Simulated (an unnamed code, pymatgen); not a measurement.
# What does NiPbS3 look like in a diffractometer?

Space group Pm-3m (no. 221), a = 4.5106 Å.

| site | atom | x | y | z |
| --- | --- | --- | --- | --- |
| 1a | Pb | 0 | 0 | 0 |
| 1b | Ni | 1/2 | 1/2 | 1/2 |
| 3c | S | 1/2 | 1/2 | 0 |

The structure is made up (other elements in a known structure type) and was relaxed with DFT (PBEsol) in that symmetry; it need not be stable.

Give the powder pattern for Cu Kα (mean) X-rays, λ = 1.54184 Å, 2θ from 10° to 90° (lines of intensity 1 or more; isotropic B of 0.99 Å² (Pb), 1.2 Å² (Ni) and 1.5 Å² (S)).

```csv
2θ (°),d (Å),I,hkl
19.682,4.5106,21.3,100
27.975,3.1895,100.0,110
34.439,2.6042,38.5,111
39.976,2.2553,44.1,200
44.937,2.0172,11.8,210
49.499,1.8414,39.6,211
57.817,1.5947,26.0,220
61.693,1.5035,5.9,"221, 300"
65.432,1.4264,15.6,310
69.062,1.3600,12.4,311
72.607,1.3021,7.9,222
76.083,1.2510,2.6,320
79.509,1.2055,16.6,321
86.259,1.1277,3.5,400
89.609,1.0940,3.5,"322, 410"
```

The strongest lines are 110 at 27.98°, 200 at 39.98° and 211 at 49.50°. Calculated with pymatgen: kinematic powder X-ray diffraction, neutral independent atoms without anomalous dispersion, Lorentz-polarisation factor of an unpolarised beam without monochromator.

Intensity goes as |F|² × multiplicity × Lorentz-polarisation factor, with F = Σ f exp(−B s²) × Σ exp 2πi(hx + ky + lz) over the elements, s = sin θ/λ (f in electrons):

| hkl | s (Å⁻¹) | Pb: f·T × phase sum | Ni: f·T × phase sum | S: f·T × phase sum | abs F | m | LP | I |
| --- | --- | --- | --- | --- | --- | --- | --- | --- |
| 110 | 0.157 | 71.35 × (1.00) | 23.04 × (1.00) | 11.92 × (-1.00) | 82.5 | 12 | 31.4 | 100.0 |
| 310 | 0.351 | 51.39 × (1.00) | 14.71 × (1.00) | 6.94 × (-1.00) | 59.2 | 24 | 4.8 | 15.6 |
| 111 | 0.192 | 67.70 × (1.00) | 21.48 × (-1.00) | 10.72 × (3.00) | 78.4 | 8 | 20.1 | 38.5 |

For 110, |F| is 63 % of what all atoms in phase would give; for 310 it is 68 %.

Measured cost of the runs behind these results (NiPbS3), all on 4 threads of Arm Neoverse V1, shared host:

| program | run | level | atoms | k-mesh | cutoff | wall time |
| --- | --- | --- | --- | --- | --- | --- |
| pymatgen | X-ray powder pattern | – | – | – | – | 1.4 s |
| unnamed code | cell relaxation | PBEsol, spin-polarised | 5 | 6×6×6 | 420 eV | 20 s |

[Logs are printed without paths, hosts, clocks, repeated set-up lines and the standing remarks that a program may print on its own settings, such as how far it seeks lower states.]

[A formula made up here can match a known compound.]
